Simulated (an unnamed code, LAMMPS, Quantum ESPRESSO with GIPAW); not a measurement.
# From 17O NMR to local structure in Si7B2Li2O18

The model is a borosilicate glass of 29 atoms, Si7B2Li2O18, relaxed by DFT. Its 17O parameters were calculated by GIPAW (PBE, shifts against liquid water), field gradients by PAW.

Simulated spectrum: 17O fast MAS, 7.05 T (40.7 MHz), central transition to second order, lines broadened by 8 ppm; rigid lattice, with dipolar and J couplings and satellite transitions left out.

δ (ppm), intensity and a bar:
```
      133       0.00 
      117       0.00 
      101       0.00 
       86       0.02 #
       70       0.09 ###
       54       0.21 ######
       38       0.43 #############
       22       0.71 #####################
        6       0.85 #########################
      -10       0.88 ##########################
      -21       1.00 ##############################
      -26       0.96 #############################
      -42       0.88 ###########################
      -58       0.74 ######################
      -74       0.69 #####################
      -90       0.72 ######################
     -105       0.83 #########################
     -108       0.85 #########################
     -121       0.66 ####################
     -137       0.66 ####################
     -153       0.56 #################
     -169       0.42 #############
     -185       0.30 #########
     -201       0.25 ########
     -217       0.15 #####
     -233       0.11 ###
     -249       0.08 ##
     -265       0.06 ##
     -281       0.04 #
     -296       0.03 #
     -312       0.02 
     -328       0.01 
     -344       0.01 
     -360       0.00 
     -376       0.00 
     -392       0.00 
     -408       0.00 
     -422       0.00
```

Well-separated maxima, weaker and overlapping ones left out (ppm: height): -21: 1.00, -108: 0.85.

| line | δ_iso (ppm) | span on the shift scale (ppm) | \|C_Q\| (MHz) | η_Q |
| --- | --- | --- | --- | --- |
| 1 | 85.8 | 185.7 | 3.44 | 0.58 |
| 2 | 73.9 | 87.0 | 5.94 | 0.36 |
| 3 | 70.7 | 95.0 | 5.88 | 0.58 |
| 4 | 70.4 | 62.0 | 5.58 | 0.17 |
| 5 | 67.0 | 81.6 | 5.84 | 0.39 |
| 6 | 62.6 | 101.4 | 6.46 | 0.74 |
| 7 | 51.8 | 56.6 | 5.92 | 0.30 |
| 8 | 48.4 | 54.5 | 5.53 | 0.57 |
| 9 | 47.7 | 67.8 | 5.96 | 0.22 |
| 10 | 46.7 | 70.2 | 6.28 | 0.14 |
| 11 | 45.5 | 61.8 | 5.88 | 0.18 |
| 12 | 45.4 | 50.3 | 5.53 | 0.49 |
| 13 | 45.4 | 63.2 | 5.94 | 0.34 |
| 14 | 42.6 | 59.3 | 2.85 | 0.51 |
| 15 | 40.9 | 77.7 | 6.75 | 0.11 |
| 16 | 40.1 | 62.8 | 6.04 | 0.30 |
| 17 | 39.6 | 58.4 | 5.71 | 0.39 |
| 18 | 38.2 | 82.0 | 6.59 | 0.04 |

Which structural unit stands behind each line?

In the model: non-bridging B-O: line 1; bridging B-O-Si: lines 2, 3, 4, 5, 6; bridging Si-O-Si: lines 7, 8, 9, 10, 11, 12, 13, 15, 16, 17, 18; non-bridging Si-O: line 14. The classes stand apart in shift or in quadrupolar coupling.

| atom | surroundings | further | mean bond (Å) | bridge angle (°) | δ_iso (ppm) |
| --- | --- | --- | --- | --- | --- |
| O16 | non-bridging B-O | near 2 Li | 1.329 | - | 85.8 |
| O25 | bridging B-O-Si | - | 1.511 | 136 | 73.9 |
| O17 | bridging B-O-Si | near 1 Li | 1.526 | 136 | 70.7 |
| O19 | bridging B-O-Si | - | 1.521 | 122 | 70.4 |
| O26 | bridging B-O-Si | - | 1.523 | 130 | 67.0 |
| O21 | bridging B-O-Si | - | 1.502 | 137 | 62.6 |
| O20 | bridging Si-O-Si | near 1 Li | 1.652 | 134 | 51.8 |
| O12 | bridging Si-O-Si | near 1 Li | 1.653 | 124 | 48.4 |
| O23 | bridging Si-O-Si | - | 1.625 | 145 | 47.7 |
| O29 | bridging Si-O-Si | - | 1.628 | 150 | 46.7 |
| O24 | bridging Si-O-Si | - | 1.625 | 141 | 45.5 |
| O18 | bridging Si-O-Si | - | 1.636 | 126 | 45.4 |
| O14 | bridging Si-O-Si | - | 1.636 | 139 | 45.4 |
| O28 | non-bridging Si-O | near 2 Li | 1.582 | - | 42.6 |
| O22 | bridging Si-O-Si | - | 1.616 | 178 | 40.9 |
| O13 | bridging Si-O-Si | - | 1.640 | 139 | 40.1 |
| O27 | bridging Si-O-Si | - | 1.636 | 127 | 39.6 |
| O15 | bridging Si-O-Si | - | 1.624 | 160 | 38.2 |

Non-bridging oxygens have smaller couplings than bridging ones (mean P_Q 3.3 against 6.1 MHz), as their bonds to the modifiers are more ionic. The shares of structural units belong to this one small cell, cooled at 100 K/ps, and are not those of a real glass. In tests on four oxide crystals this set-up gave field gradients 4 to 9 % above those of a second PAW code at oxygen, and 6 % below at Al in corundum. The k mesh (2×2×2, shifted) is coarse and was not converged for this cell. The reference line of 17O has a scatter of 5.0 ppm.

Wall times in the study that this comes from, which may hold more runs than are used here (PBE, Li2Si7B2O18, 29 atoms, k-mesh 2×2×2), on shared hosts:

| program | run | cutoff | hardware | wall time |
| --- | --- | --- | --- | --- |
| unnamed code | SCF and fields at the nuclei | 420 eV | 4 threads of Arm Neoverse V1 | 11 s |

Each time is that of one step. Some steps read the files of earlier runs, which need not all be listed here.

[Logs are printed without paths, hosts, clocks, repeated set-up lines and the standing remarks that a program may print on its own settings, such as how far it seeks lower states.]

[Hosts, paths, dates, database ids (printed as entryN), source tags and the programs' standing remarks are cut or masked in the printed files.]

[Where a shifted k mesh is named, it is that of the shielding runs; field gradients and relaxations by the unnamed code can have run on the unshifted mesh.]

[This study's Quantum ESPRESSO runs used a patched development version (8.0dev).]
